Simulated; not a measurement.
# Gate voltage at the highest density: 1T-GeCl2 monolayer

A layer charged from one gate needs a voltage that grows with the carrier density; the slope is e over the total capacitance.

How it was computed: unnamed code, plane waves with PAW datasets (the program's set soft_2), PBE-D3(BJ); isolated slab, charged sheet 4.5 Å from the outer atoms behind model barriers, atoms held, Fermi-Dirac smearing of 0.02585 eV. The voltage is that of the gate against the layer's Fermi level, from the uncharged case, which has a gap of 2.71 eV.

```
  run  added electrons (10¹³ per cm²)  gate voltage (V)
run 1                           −1.00             −2.03
run 2                           −2.00             −2.74
run 3                           −4.00             −4.14
run 4                           −7.00             −6.25
run 5                          −11.00                 ?
```

Q: Estimate the withheld value from the rows shown.

A least-squares line through the 4 rows shown has slope 0.7029 and intercept −1.3298; no row lies more than 0.01 V off it. The capacitance is 1.602/0.7029 = 2.28 µF/cm², against 1.97 µF/cm² for plates 4.5 Å apart in vacuum; it is the larger, as where the added charge has its centre outside the outer atoms (not examined here). The intercept is mostly the shift of the Fermi level from inside the gap to the band edge. At −11.00 it gives 0.7029 × (−11.00) + (−1.3298) = −9.06 V, beyond the rows fitted. Rounding and scatter of the rows alone allow about ±0.012 V there.

The run itself gives −9.06 V: a miss of 0.00 V, or 0.0 % of the value. The line holds within the rounding of the rows.

Caveats: The gates are model sheets, not atoms, and low densities sample few k-points.

Wall times in the study that this comes from, which may hold more runs than are used here (PBE-D3(BJ), GeCl2, 3 atoms, cutoff 420 eV), all on 4 threads of Arm Neoverse V1, shared host:

| run | charge | k-mesh | wall time |
| --- | --- | --- | --- |
| cell relaxation | 0 | 12×12×1 | 32 s |
| SCF, bands and DOS | 0 | 54×54×1 | 89 s |
| SCF and bands | +0.013076 | 54×54×1 | 90 s |
| SCF and bands | +0.026151 | 54×54×1 | 88 s |
| SCF and bands | +0.052303 | 54×54×1 | 94 s |
| SCF and bands | +0.09153 | 54×54×1 | 1.7 min |
| SCF and bands | +0.143833 | 54×54×1 | 1.8 min |
| SCF, bands and DOS | -0.026151 | 54×54×1 | 2.2 min |
| SCF, bands and DOS | -0.078454 | 54×54×1 | 98 s |
| relaxation of atoms | -0.078454 | 18×18×1 | 28 s |
| relaxation of atoms | -0.026151 | 18×18×1 | 28 s |

[Logs are printed without paths, hosts, clocks, repeated set-up lines and the standing remarks that a program may print on its own settings, such as how far it seeks lower states.]
